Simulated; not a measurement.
# Effective band structure of EuMgAl4Si4 (Eu on 50 % of the Mg sites, one arrangement), part 3 of 4

Wanted: the spectral function A(k,E) of EuMgAl4Si4 (Eu on 50 % of the Mg sites, one arrangement) along the parent's path. Spin–orbit coupling is left out of the bands unless a step names it.

DFT, PBEsol+U, plane-wave PAW, default files, scalar-relativistic.

So far: The starting structure; Relaxing the atoms; Effective bands.

The structure was built from a prototype and need not be the compound's stable phase.

## Step 3: Effective bands (continued)

Maxima picked by a test of local sharpness, so broad peaks and shoulders can be missing; peaks within 0.45 eV of a curve's cut are left out. Valence peaks, by row:

| photon energy (eV) | binding energy (eV) | height (% of the maximum within 13 eV) | main shell | its share (%) |
| --- | --- | --- | --- | --- |
| 21.2 | 8.65 | 13.63 | Eu 5d | 48.45 |
| 21.2 | 7.75 | 19.84 | Eu 5d | 54.43 |
| 21.2 | 4.85 | 22.63 | Eu 5d | 53.82 |
| 21.2 | 4.3 | 23.82 | Eu 5d | 53.76 |
| 21.2 | 1.8 | 100 | Eu 4f | 58.59 |
| 150 | 1.8 | 100 | Eu 4f | 98.2 |
| 1487 | 19.05 | 11.82 | Eu 5p | 99.58 |
| 1487 | 16.8 | 12.93 | Eu 5p | 99.39 |
| 1487 | 7.7 | 4.61 | Si 3s | 80.11 |
| 1487 | 1.8 | 100 | Eu 4f | 97.4 |
| 5950 | 19.05 | 153.8 | Eu 5p | 99.86 |
| 5950 | 16.8 | 168 | Eu 5p | 99.78 |
| 5950 | 7.75 | 28.15 | Si 3s | 83.81 |
| 5950 | 4.35 | 15.35 | Si 3s | 42.77 |
| 5950 | 1.8 | 100 | Eu 4f | 89.51 |

Shapes are the site's partial DOS without matrix elements, which overweights lines from ligand s bands. The intensity by emission energy less the core level's binding energy, zero at the Fermi level; read off at these points; 7 of 11 lines; values in % of the unpolarised maximum:

| emission energy less the core level's binding energy (eV) | Si K-beta | Si K-beta, E along x | Si K-beta, E along y | Si K-beta, E along z | Si L2,3 | Al K-beta | Al K-beta, E along x |
| --- | --- | --- | --- | --- | --- | --- | --- |
| -20.0 | 0.577 | 0.564 | 0.567 | 0.598 | 0.303 | 0.657 | 0.566 |
| -19.0 | 1.02 | 0.994 | 1.01 | 1.06 | 0.606 | 1.12 | 0.923 |
| -18.0 | 0.872 | 0.852 | 0.862 | 0.901 | 0.470 | 0.997 | 0.851 |
| -17.0 | 1.37 | 1.34 | 1.36 | 1.42 | 0.987 | 1.58 | 1.32 |
| -16.0 | 0.943 | 0.920 | 0.949 | 0.959 | 0.633 | 1.18 | 1.04 |
| -15.0 | 0.591 | 0.580 | 0.588 | 0.604 | 0.514 | 0.928 | 0.897 |
| -14.0 | 0.590 | 0.578 | 0.581 | 0.611 | 0.669 | 1.10 | 1.10 |
| -13.0 | 0.716 | 0.692 | 0.692 | 0.761 | 1.03 | 1.53 | 1.56 |
| -12.0 | 1.01 | 0.946 | 0.942 | 1.15 | 1.96 | 2.53 | 2.65 |
| -11.0 | 2.00 | 1.68 | 1.66 | 2.67 | 7.51 | 6.05 | 6.57 |
| -10.0 | 4.72 | 3.95 | 3.90 | 6.32 | 29.3 | 18.4 | 20.9 |
| -9.0 | 6.78 | 6.41 | 6.36 | 7.55 | 57.2 | 38.3 | 39.5 |
| -8.0 | 6.33 | 6.48 | 6.45 | 6.06 | 98.0 | 55.0 | 50.3 |
| -7.0 | 7.05 | 7.74 | 7.78 | 5.62 | 30.3 | 25.6 | 24.8 |
| -6.0 | 25.0 | 29.3 | 29.6 | 16.1 | 8.57 | 19.5 | 19.1 |
| -5.0 | 49.2 | 52.7 | 53.1 | 41.7 | 23.3 | 36.0 | 34.5 |
| -4.0 | 55.7 | 55.6 | 55.5 | 55.9 | 27.9 | 56.0 | 57.4 |
| -3.0 | 76.1 | 77.5 | 77.1 | 73.6 | 13.9 | 89.4 | 86.6 |
| -2.0 | 97.9 | 94.6 | 94.7 | 105 | 12.1 | 93.1 | 93.1 |
| -1.5 | 100.0 | 92.5 | 93.7 | 114 | 10.3 | 76.8 | 78.8 |
| -1.2 | 98.4 | 89.2 | 90.5 | 115 | 9.48 | 65.4 | 67.8 |
| -1.0 | 94.0 | 84.8 | 85.7 | 111 | 8.79 | 57.2 | 59.4 |
| 0.0 | 35.3 | 32.9 | 32.7 | 38.4 | 3.05 | 17.8 | 18.5 |
| 1.0 | 6.58 | 6.17 | 6.18 | 7.10 | 0.349 | 4.04 | 4.12 |

Spin density in the ac plane at fractional y = 0.000, with atoms of Al and Eu within 0.2 Å of it.

Ten even steps from '0' (0 e/Å³) to '9' (15 e/Å³), each cell a mean:
```
6100000000000000000015
0000000000000000000001
0000000000000000000000
0000000000000000000000
0000000000000000000000
0000000000000000000000
0000000000000000000000
0000000000000000000000
0000000000000000000000
3100000000000000000001
9300000000000000000006
6100000000000000000015
0000000000000000000001
0000000000000000000000
0000000000000000000000
0000000000000000000000
0000000000000000000000
0000000000000000000000
0000000000000000000000
0000000000000000000000
3100000000000000000001
9300000000000000000006
```
Columns run along a (8.0 Å), rows up along c (8.2 Å). Atoms in or near the plane, at fractional coordinates: Al at (0.35, 0.33), Al at (0.35, 0.83), Al at (0.65, 0.17), Al at (0.65, 0.67), Eu at (0.00, 0.50), Eu at (0.00, 0.00).

ELF in the ac plane at fractional y = 0.000, with atoms of Al and Eu within 0.2 Å of it. It is the smooth field of the valence electrons, not physical close to the nuclei.

Ten even steps from '0' (0.05) to '9' (0.77), each cell a mean:
```
4972158997766787511795
9830267533676677511599
5201463000576677620256
0013650110576799731001
0135652014667898753100
1123566777667533565321
0001368997664000365310
3310147876662010464101
9962036766673014651037
7994036777666689730289
0793037887667899621694
4972158997766787511795
9830267533676677511599
5201463000576677620256
0013650110576799731001
0135652014667898753100
1123566777667533565321
0001368997664000365310
3310147876662010464101
9962036766673014651037
7994036777666689730289
0793037887667899621694
```
Columns run along a (8.0 Å), rows up along c (8.2 Å). Atoms in or near the plane, at fractional coordinates: Al at (0.35, 0.33), Al at (0.35, 0.83), Al at (0.65, 0.17), Al at (0.65, 0.67), Eu at (0.00, 0.50), Eu at (0.00, 0.00).

Valence density in the ac plane at fractional y = 0.000, with atoms of Al and Eu within 0.2 Å of it. It is the smooth field of the valence electrons, not physical close to the nuclei.

Ten steps, logarithmic in the rise over the least value, from '0' (0 e/Å³) to '9' (14 e/Å³), each cell a mean:
```
9741001111111111001479
6520011111111111001357
3200011000111111100134
0000010000111111100011
0000010001111111100000
0000011111111111110000
0000011111111000110000
2210001111111000110001
5531001111111001100024
8752001111111111100257
9862001111111111101369
9741001111111111001479
6520011111111111001357
3200011000111111100134
0000010000111111100011
0000010001111111100000
0000011111111111110000
0000011111111000110000
2210001111111000110001
5531001111111001100024
8752001111111111100257
9862001111111111101369
```
Columns run along a (8.0 Å), rows up along c (8.2 Å). Atoms in or near the plane, at fractional coordinates: Al at (0.35, 0.33), Al at (0.35, 0.83), Al at (0.65, 0.17), Al at (0.65, 0.67), Eu at (0.00, 0.50), Eu at (0.00, 0.00).

The spectra weight each projected shell by its atomic cross section (Dirac–Hartree–Slater) and angular factor, for unpolarised light with the analyser at 54.7° from the beam. Broadening, on top of any smearing of the DOS itself: a Gaussian of 0.1 eV and a Lorentzian of 0.05 eV plus 0.05 times the binding energy (full widths), Fermi edge at 300 K. Curves are cut 10 eV under the photon energy, above any shell that the free atom's threshold puts out of reach, or at the lower edge of the window: 11.2 eV at 21.2 eV, 20.9 eV at 150 eV, 20.9 eV at 1486.7 eV and 20.9 eV at 5950 eV. A star in tables and legends marks shells that hold the states left over by the projection (0.8 % of the filled ones), a stand-in for orbitals that the files don't project on. Dipole terms alone, which is rough above 3 keV; no background, satellites or final-state effects.

Share of each shell in the spectrum's area (%), by photon energy:

| shell | 21.2 eV | 150 eV | 1486.7 eV | 5950 eV |
| --- | --- | --- | --- | --- |
| Al 3s | 4.9 | 1.7 | 3.5 | 3.9 |
| Al 3p | 5.2 | 2.6 | 0.9 | 0.3 |
| Eu 5p | 0.0 | 3.3 | 31.0 | 73.1 |
| Eu 5d | 49.3 | 0.1 | 3.3 | 2.8 |
| Eu 4f | 14.2 | 80.0 | 48.9 | 8.1 |
| Si 3s | 6.3 | 3.7 | 8.2 | 9.6 |
| Si 3p | 18.9 | 8.3 | 3.6 | 1.2 |

Cross sections used, in Mb an electron:

| shell | 21.2 eV | 150 eV | 1486.7 eV | 5950 eV |
| --- | --- | --- | --- | --- |
| Al 3s | 0.15 | 0.028 | 3.5e-4 | 1.0e-5 |
| Al 3p | 0.070 | 0.018 | 4.0e-5 | 3.1e-7 |
| Eu 5p | - | 0.031 | 0.0017 | 1.1e-4 |
| Eu 5d | 2.6 | 0.0040 | 5.5e-4 | 1.3e-5 |
| Eu 4f | 0.21 | 0.62 | 0.0022 | 9.9e-6 |
| Si 3s | 0.13 | 0.041 | 5.3e-4 | 1.6e-5 |
| Si 3p | 0.15 | 0.034 | 8.8e-5 | 7.5e-7 |

The largest force component on a free atom is 0.014 eV/Å, so the atoms are at rest for these settings too. At the Fermi level the DOS is 3.64 states/eV a cell, and on the broadened curves Si 3p holds 47 % of the total there.

## Step 4: Before relaxation

The unrelaxed cell shows how much of the result comes from relaxation.

Input file input.yaml:

```yaml
crystal:
  lattice:
    - [-4.1199853522, 0.0, 6.896789375]
    - [-4.1199853522, 0.0, -6.896789375]
    - [4.1199853522, -7.1360239565, 0.0]
  atoms:
    - { symbol: Si, position: [0.5448341667, 0.7884991667, 0.3333333334] }
    - { symbol: Si, position: [0.5448341667, 0.7884991667, 0.8333333334] }
    - { symbol: Si, position: [0.0448341667, 0.2884991667, 0.3333333334] }
    - { symbol: Si, position: [0.0448341667, 0.2884991667, 0.8333333334] }
    - { symbol: Si, position: [0.4551658334, 0.2115008334, 0.1666666667] }
    - { symbol: Si, position: [0.4551658334, 0.2115008334, 0.6666666666] }
    - { symbol: Si, position: [0.9551658334, 0.7115008334, 0.1666666667] }
    - { symbol: Si, position: [0.9551658334, 0.7115008334, 0.6666666666] }
    - { symbol: Al, position: [0.3493156666, 0.9840176667, 0.3333333334] }
    - { symbol: Al, position: [0.3493156666, 0.9840176667, 0.8333333334] }
    - { symbol: Al, position: [0.8493156667, 0.4840176666, 0.3333333334] }
    - { symbol: Al, position: [0.8493156667, 0.4840176666, 0.8333333334] }
    - { symbol: Al, position: [0.6506843334, 0.0159823334, 0.1666666667] }
    - { symbol: Al, position: [0.6506843334, 0.0159823334, 0.6666666666] }
    - { symbol: Al, position: [0.1506843334, 0.5159823334, 0.1666666667] }
    - { symbol: Al, position: [0.1506843334, 0.5159823334, 0.6666666666] }
    - { symbol: Mg, position: [0.5, 0.5, 0.5] }
    - { symbol: Mg, position: [0.5, 0.5, 0.0] }
    - { symbol: Eu, position: [0.0, 0.0, 0.5], spin: 7.0 }
    - { symbol: Eu, position: [0.0, 0.0, 0.0], spin: 7.0 }
magnetization:
  spin_polarized: true
kpoints:
  mp_grid: { grid: [6, 6, 4] }
scf:
  occupations: { method: fermi_dirac, width: 0.05 }
  n_extra_bands: 22
hamiltonian:
  xc: pbesol
  pseudopotentials: { kind: paw }
  hubbard: [{ species: Eu, l: f, u_eff: 6 }]
output:
  forces: true
  stress: true
  efg: { contact_densities: true }
  dos:
    projected:
      site_lists:
        Si1: [0, 1, 4, 5]
        Si3: [2, 3, 6, 7]
        Al9: [8, 9, 12, 13]
        Al11: [10, 11, 14, 15]
        Mg17: [16, 17]
        Eu19: [18, 19]
    de: 0.05
    e_range: [-30, 12]
    method: { smearing: { sigma: 0.1, scheme: gaussian } }
  eigenstates:
    kpoints:
      - [0.0, 0.0, 0.0]
      - [-0.05, -0.05, 0.0]
      - [-0.1, -0.1, 0.0]
      - [-0.15, -0.15, 0.0]
      - [-0.2, -0.2, 0.0]
      - [-0.25, -0.25, 0.0]
      # [... 36 more points ...]
      - [0.13888917, 0.13888917, 0.444445]
      - [0.166667, 0.166667, 0.333334]
    e_range: [-9.0, 4.0]
    unfold: { supercell_matrix: [[-1, 0, 1], [-1, 0, -1], [0, -2, 0]] }
```

Command:

```sh
$ dft run input.yaml --threads 4 --pin off --max-ram 12288MiB --backend cpu --events-out ev --progress --plain --runs-dir out
```

Numbers of over 12 decimals in the logs are rounded to 6 here.

The program printed:

```text
[...]
Crystal: 20 atoms, lattice volume = 405.536 Å³
Basis set: ecut = 420 eV, 7941 PW (Γ), exchange–correlation on 108×108×120 points (8 copies of the dense FFT grid, shifted against one another)
Bands: 87, of which v1, the nominal top of the filled ones, is band 55 counted from 1 (54 counted from 0)
Symmetry: 4 space group operations
[...]
k-points: 76 of 144
[...]
SCF iter   1: F=—  HF=-30322.671014 eV  |F-HF|=—  |Δ(HF+E_count)|=         —  Δρ=2.74e-2 (↑2.74e-2 ↓2.17e-2)  dr2=1.08e1  dr2_m=8.65e-1  M=13.959 μB ∫|m|=14.322 μB  β_m=0.30  ethr=3.10e-3  ⟨swp⟩=6.7  Hψ=64614  notcnv=0  defer=881
[...]
SCF iter   8: F=—  HF=-30323.551259 eV  |F-HF|=—  |Δ(HF+E_count)|=   2.91e-4  Δρ=8.91e-5 (↑8.91e-5 ↓3.22e-5)  dr2=3.90e-5  dr2_m=5.21e-6  M=13.990 μB ∫|m|=14.492 μB  β_m=0.93  ethr=7.65e-7  ⟨swp⟩=2.3  Hψ=24223  notcnv=0  defer=13
Bands: 77, of which v1, the nominal top of the filled ones, is band 55 counted from 1 (54 counted from 0)
[...]
SCF iter   7: F=-30323.551436 eV  HF=-30323.551436 eV  |F-HF|=5.34e-9  |Δ(HF+E_count)|=   2.44e-8  Δρ=1.14e-6 (↑1.14e-6 ↓5.57e-7)  dr2=1.18e-8  dr2_m=9.28e-10  M=13.987 μB ∫|m|=14.491 μB  ethr=8.81e-11  ⟨swp⟩=6.0  Hψ=51036  notcnv=0
SCF 1 converged in 7 iterations: F = -30323.551436 eV  dr2 = 1.18e-8
[...]
SCF converged after 15 iterations (8 of them in the search for the orbital order of the open f shells)
Magnetization: 13.9869 μB (61.9935 up, 48.0065 down)
Absolute magnetization: 14.4931 μB (∫|ρ↑−ρ↓|, with the PAW one-centre terms)
[...]
Per-site moments (μB) at R_I (Å): [(-0.00693103, 1.040433), (-0.00693103, 1.040433), (-0.016408, 1.040433), (-0.016408, 1.040433), (-0.00693103, 1.040433), (-0.00693103, 1.040433), (-0.016408, 1.040433), (-0.016408, 1.040433), (-0.00106073, 1.040433), (-0.00106073, 1.040433), (-0.00642763, 1.040433), (-0.00642763, 1.040433), (-0.00106073, 1.040433), (-0.00106073, 1.040433), (-0.00642763, 1.040433), (-0.00642763, 1.040433), (-0.00247561, 1.201374), (-0.00247561, 1.201374), (6.803247, 1.201374), (6.803247, 1.201374)]
Free energy (F): -30323.551436 eV
[...]
Internal energy: -30323.525080 eV  (E = F + TS)
E sigma→0 (E₀):  -30323.538258 eV
Entropy (-TS):   -0.026357 eV (-1.318 meV/atom)
Fermi energy:    7.447811 eV
[...]
--- Forces (eV/Å), atoms counted from 1 ---
  atom   1  Si     0.46842287     0.26862060    -0.69012343
  atom   2  Si     0.46842287     0.26862060    -0.69012343
  atom   3  Si    -0.45566062    -0.26425182    -0.76109628
  atom   4  Si    -0.45566062    -0.26425182    -0.76109628
  atom   5  Si    -0.46842287    -0.26862060     0.69012343
  atom   6  Si    -0.46842287    -0.26862060     0.69012343
  atom   7  Si     0.45566062     0.26425182     0.76109628
  atom   8  Si     0.45566062     0.26425182     0.76109628
  atom   9  Al     0.00638998     0.00443499     0.12824970
  atom  10  Al     0.00638998     0.00443499     0.12824970
  atom  11  Al    -0.03104906    -0.01688942     0.18122562
  atom  12  Al    -0.03104906    -0.01688942     0.18122562
  atom  13  Al    -0.00638998    -0.00443499    -0.12824970
  atom  14  Al    -0.00638998    -0.00443499    -0.12824970
  atom  15  Al     0.03104906     0.01688942    -0.18122562
  atom  16  Al     0.03104906     0.01688942    -0.18122562
  atom  17  Mg    -0.00000000    -0.00000000     0.00000000
  atom  18  Mg    -0.00000000     0.00000000     0.00000000
  atom  19  Eu     0.00000000     0.00000000     0.00000000
  atom  20  Eu     0.00000000     0.00000000     0.00000000
  max |Σ_I F_I| component: 2.22e-16 eV/Å
--- Stress (GPa, compression-positive) ---
       -0.490720      -0.213484      -0.005937
       -0.213484      -0.241585      -0.006612
       -0.005937      -0.006611      -2.340191
  P = ⅓ Tr σ = -1.0242 GPa (-10.242 kbar)
[...]
atom   1  Si V_zz =    +1.689522   η = 0.4870   by run symmetry: allowed
[...]
atom   2  Si V_zz =    +1.689522   η = 0.4870   by run symmetry: allowed
[...]
atom   3  Si V_zz =    +1.136187   η = 0.6138   by run symmetry: allowed
[...]
atom   4  Si V_zz =    +1.136187   η = 0.6138   by run symmetry: allowed
[...]
atom   5  Si V_zz =    +1.689522   η = 0.4870   by run symmetry: allowed
[...]
atom   6  Si V_zz =    +1.689522   η = 0.4870   by run symmetry: allowed
[...]
atom   7  Si V_zz =    +1.136187   η = 0.6138   by run symmetry: allowed
[...]
atom   8  Si V_zz =    +1.136187   η = 0.6138   by run symmetry: allowed
[...]
atom   9  Al V_zz =    +0.830941   η = 0.4951   by run symmetry: allowed
[...]
atom  10  Al V_zz =    +0.830941   η = 0.4951   by run symmetry: allowed
[...]
atom  11  Al V_zz =    +0.958176   η = 0.4742   by run symmetry: allowed
[...]
atom  12  Al V_zz =    +0.958176   η = 0.4742   by run symmetry: allowed
[...]
atom  13  Al V_zz =    +0.830941   η = 0.4951   by run symmetry: allowed
[...]
atom  14  Al V_zz =    +0.830941   η = 0.4951   by run symmetry: allowed
[...]
atom  15  Al V_zz =    +0.958176   η = 0.4742   by run symmetry: allowed
[...]
atom  16  Al V_zz =    +0.958176   η = 0.4742   by run symmetry: allowed
[...]
atom  17  Mg V_zz =    -0.107628   η = 0.8585   by run symmetry: allowed
[...]
atom  18  Mg V_zz =    -0.107628   η = 0.8585   by run symmetry: allowed
[...]
atom  19  Eu V_zz =    -2.783162   η = 0.3706   by run symmetry: allowed
[...]
atom  20  Eu V_zz =    -2.783162   η = 0.3706   by run symmetry: allowed
[...]
--- Band table (eV; the first three rows and the last of 152) ---
  k-point 0 ↑: bands = [... 51 lower, 5.8309, 6.1214, 6.1522, 6.3022, 6.4653, 6.4695, 6.5310, 6.6187, ... 18 higher]
  k-point 1 ↑: bands = [... 51 lower, 5.8359, 5.8744, 5.9016, 5.9270, 6.0344, 6.4162, 6.4283, 6.5756, ... 18 higher]
  k-point 2 ↑: bands = [... 51 lower, 5.6947, 5.8359, 5.8359, 5.9093, 5.9093, 6.2631, 6.2631, 6.8881, ... 18 higher]
  k-point 75 ↓: bands = [... 51 lower, 8.3721, 9.2604, 9.2604, 9.8730, 9.8730, 10.2687, 10.2687, 10.3561, ... 18 higher]
Occupation matrices written to <dir>
```

The job ended after 9.5 min (4 threads of Intel Xeon Platinum 8259CL at 2.50GHz (Skylake/Cascade Lake), shared host; peak memory 4.5 GiB; 34 min of CPU time).

Numbers from this step:

```
free energy                                    : -30323.5514 eV
energy at zero smearing                        : -30323.5383 eV
smearing term TS                               : 0.02636 eV
Fermi energy                                   : 7.448 eV
magnetization                                  : 13.99 μB
pressure                                       : -1.024 GPa
share of occupied states in no projected shell : 0.0075 of the occupied states in the window
DOS at the Fermi level                         : 3.223 states/eV/cell
```

A(k,E), total, spin up over k along the path and E. Zero: Fermi level.

Values in eV⁻¹, 12 rows by 16 columns, each cell a mean:
```
1.94 1.16 1.01 1.34 0.88 0.45 0.99 1.98 2.15 2.14 2.30 1.11 1.14 0.83 1.07 0.85
1.85 0.92 0.32 0.20 0.96 0.33 0.50 0.60 1.52 1.58 1.11 0.95 1.39 2.26 2.14 1.64
2.34 1.53 0.95 0.84 0.27 0.56 0.23 0.58 1.99 2.24 0.89 0.39 0.91 1.33 0.76 0.25
1.16 1.48 1.57 1.00 0.53 0.39 0.59 1.48 1.36 2.05 3.06 1.84 1.28 1.70 1.31 1.20
4.34 4.22 4.08 3.98 4.05 3.85 4.28 4.00 4.21 3.91 3.76 4.61 4.49 3.79 3.88 4.00
0.61 1.26 1.35 2.11 2.00 2.36 1.34 1.57 0.92 0.55 1.25 1.71 1.78 2.04 1.94 0.77
0.08 0.53 0.95 1.00 1.14 0.39 1.21 0.86 0.14 0.15 0.95 1.40 0.66 0.13 0.51 1.50
0.11 0.52 1.29 0.97 1.18 1.61 1.66 1.08 0.14 0.37 0.23 0.19 1.06 0.31 0.17 0.63
0.82 0.75 0.69 0.88 1.01 1.38 0.88 0.48 0.84 0.57 0.05 0.05 0.50 1.53 1.71 1.73
0.18 0.06 0.08 0.26 0.16 0.10 0.09 0.06 0.14 0.10 0.02 0.02 0.05 0.32 0.30 0.16
0.09 0.15 0.76 0.76 0.81 0.81 0.92 0.41 0.09 0.06 0.02 0.03 0.10 0.76 0.91 0.92
0.91 0.86 0.29 1.07 1.18 1.22 0.60 0.62 0.91 0.58 0.02 0.15 0.90 0.98 1.09 1.13
```
Columns: k along the path (Å⁻¹) from 0 to 4.25 (not evenly spaced); rows upwards: E (eV) from -8.7 to 2.33.

Peaks of A(k,E) at the labelled points: for each region the eleven nearest the zero at most, each over 6 % of that point's highest, and the highest may be left out; weight and spread sum the levels within three half widths or 0.3 eV, so near peaks share levels. Peaks of the spectral function, the first 40 of 54 rows:

| point | weight on | E (eV) | A (1/eV) | weight near the peak | rms spread of levels (eV) |
| --- | --- | --- | --- | --- | --- |
| Γ | total | -1.9 | 8.081 | 3.408 | 0.086 |
| Γ | total | -1.28 | 12.09 | 4.15 | 0.071 |
| Γ | total | 0.28 | 10.86 | 5.487 | 0.125 |
| Γ | total | 0.5 | 9.025 | 4.912 | 0.132 |
| Γ | total | 0.82 | 5.297 | 2.384 | 0.136 |
| Γ | total | 1 | 5.109 | 2.758 | 0.145 |
| Γ | total | 1.86 | 5.171 | 2.383 | 0.105 |
| Γ | total | 2.04 | 4.914 | 3.121 | 0.167 |
| Γ | total | 2.26 | 4.61 | 2.524 | 0.16 |
| M | total | -3.14 | 5.392 | 2.601 | 0.108 |
| M | total | -2.5 | 6.961 | 3.242 | 0.09 |
| M | total | -2.36 | 7.004 | 3.242 | 0.09 |
| M | total | -1.86 | 7.229 | 3.394 | 0.121 |
| M | total | -1.38 | 5.087 | 2.362 | 0.13 |
| M | total | -0.64 | 2.301 | 0.83 | 0.079 |
| M | total | -0.12 | 4.33 | 1.483 | 0.04 |
| M | total | 1.66 | 1.91 | 1.054 | 0.127 |
| M | total | 1.92 | 2.981 | 1.531 | 0.168 |
| M | total | 2.08 | 2.746 | 1.65 | 0.201 |
| K | total | -2.7 | 8.548 | 3.508 | 0.084 |
| K | total | -2.18 | 5.706 | 2.677 | 0.145 |
| K | total | -1.82 | 7.297 | 3.384 | 0.104 |
| K | total | -1.46 | 3.294 | 1.69 | 0.128 |
| K | total | 0.44 | 3.764 | 1.369 | 0.043 |
| K | total | 1.46 | 0.941 | 0.401 | 0.094 |
| K | total | 1.62 | 0.894 | 0.401 | 0.094 |
| A | total | -3.02 | 4.857 | 1.563 | 0.063 |
| A | total | -2.5 | 2.132 | 0.758 | 0.097 |
| A | total | -2.32 | 2.181 | 0.758 | 0.097 |
| A | total | -1.86 | 7.404 | 3.606 | 0.117 |
| A | total | -0.86 | 8.691 | 4.551 | 0.108 |
| A | total | -0.64 | 12.23 | 7.17 | 0.148 |
| A | total | -0.16 | 2.637 | 1.439 | 0.161 |
| A | total | 0.88 | 6.368 | 1.966 | 0.016 |
| A | total | 1.66 | 3.162 | 1.946 | 0.124 |
| A | total | 1.98 | 8.108 | 3.888 | 0.101 |
| L | total | -2.42 | 10.88 | 3.857 | 0.055 |
| L | total | -1.92 | 8.526 | 3.592 | 0.09 |
| L | total | -1.1 | 7.325 | 3.696 | 0.096 |
| L | total | -1 | 7.572 | 3.674 | 0.094 |

Maxima picked by a test of local sharpness, so broad peaks and shoulders can be missing; peaks within 0.45 eV of a curve's cut are left out. Valence peaks, by row:

| photon energy (eV) | binding energy (eV) | height (% of the maximum within 13 eV) | main shell | its share (%) |
| --- | --- | --- | --- | --- |
| 21.2 | 8.55 | 20.41 | Eu 5d | 54.98 |
| 21.2 | 7.75 | 31.14 | Eu 5d | 63.24 |
| 21.2 | 5.45 | 27.39 | Eu 5d | 56.95 |
| 21.2 | 4.45 | 28.26 | Eu 5d | 57.7 |
| 21.2 | 1.85 | 100 | Eu 4f | 48.06 |
| 40.8 | 19.05 | 64.29 | Eu 5p | 99.27 |
| 40.8 | 16.85 | 61.37 | Eu 5p | 98.91 |
| 40.8 | 8.55 | 7.768 | Si 3s | 46.14 |
| 40.8 | 7.7 | 10.95 | Si 3s | 56.7 |
| 40.8 | 1.85 | 100 | Eu 4f | 86.9 |
| 1487 | 19.05 | 38.56 | Eu 5p | 99.61 |
| 1487 | 16.85 | 36.75 | Eu 5p | 99.38 |
| 1487 | 7.7 | 6.429 | Si 3s | 79.92 |
| 1487 | 1.85 | 100 | Eu 4f | 96.77 |
| 9252 | 19.05 | 1065 | Eu 5p | 99.9 |
| 9252 | 16.85 | 1013 | Eu 5p | 99.83 |
| 9252 | 8.55 | 45.97 | Si 3s | 72 |
| 9252 | 7.7 | 66.08 | Si 3s | 86.78 |
| 9252 | 5.45 | 25.94 | Al 3s | 55.09 |
| 9252 | 4.55 | 29.94 | Si 3s | 43.26 |
| 9252 | 1.85 | 100 | Eu 4f | 80.97 |

Spectra as before, but with a recipe of its own (widths, and in some runs the light), which changes peak heights and what is resolved: Gaussian 0.35 eV, Lorentzian 0.1 eV plus 0 times the binding energy, unpolarised light, analyser at 45°, Fermi edge at 77 K; some photon energies differ too.

Levels are drawn here with a half width of 0.1 eV, so heights of A(k,E) don't compare between steps with other widths.

The two runs compared:

| quantity | this run | base run | difference |
| --- | --- | --- | --- |
| DOS at the Fermi level (states/eV/cell) | 3.2231 | 3.6419 | -0.419 |

(Continued in part 4 of 4.)

[Logs are printed without paths, hosts, clocks, repeated set-up lines and the standing remarks that a program may print on its own settings, such as how far it seeks lower states.]

[Hosts, paths, dates, database ids (printed as entryN), source tags and the programs' standing remarks are cut or masked in the printed files.]

[Maps of the electrostatic potential energy from the program leave out the sawtooth potential of an applied field or a dipole correction, so their vacuum need not be flat; work functions include it.]
